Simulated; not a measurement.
Entries from a set of simulations; values are calculated unless marked as measured.

### Vibrations at Mg_Al-H in AlN (P6_3mc)

The cell holds 97 atoms: 47 Al, 48 N, 1 Mg and 1 H. Cell: a = 10.700 Å, b = 10.700 Å, c = 9.887 Å, α = 90.0°, β = 90.0°, γ = 120.0°. It derives from AlN (space group P6_3mc). Nearest the centre at fractional (0.500, 0.667, 0.440): N82 at 0.26 Å, H97 at 1.31 Å, Mg77 at 1.85 Å, Al76 at 1.99 Å, Al30 at 2.00 Å, Al73 at 2.03 Å, N79 at 3.06 Å, N33 at 3.06 Å.

```yaml
method: plane-wave PAW DFT, LDA; finite-displacement force constants among the atoms nearest to a defect, the others at rest
program: unnamed code
settings: cutoff 750 eV, 1×1×1 k-mesh, smearing width 0.01 eV, sites displaced 5, cell from the host's, relaxed in a run of its own
cost: 1 run, 2 min in all on 4 threads of AMD EPYC 9R45, shared host (the runs of this entry)
notes: One k-point samples the zone, so gaps and level spacings can miss the band edges. Limits: harmonic modes at zero temperature, the far atoms held, one cell of 97 atoms sampled at the zone centre, and LDA’s own bond lengths, which move frequencies by a few per cent.
atoms_displaced: 5
highest_modes: 3092, 987, 976, 634 cm⁻¹
highest_mode_lies_on: H97, share 0.94
```

The highest mode among the displaced atoms lies at 3092 cm⁻¹, with a share of 0.94 on H97. More than 3 % above the host's highest zone-centre mode (945 cm⁻¹, from a linear-response run of the host's unit cell, which may be at another functional or a lower cutoff, so it is good to some per cent) lie 3092 cm⁻¹ (H97), 987 cm⁻¹ (H97), 976 cm⁻¹ (H97). A mode above the host's spectrum can't spread into the crystal, and holding atoms can only lower the highest mode, so that one is local unless the host has higher modes off the zone centre.

[Logs are printed without paths, hosts, clocks, repeated set-up lines and the standing remarks that a program may print on its own settings, such as how far it seeks lower states.]

[Hosts, paths, dates, database ids (printed as entryN), source tags and the programs' standing remarks are cut or masked in the printed files.]
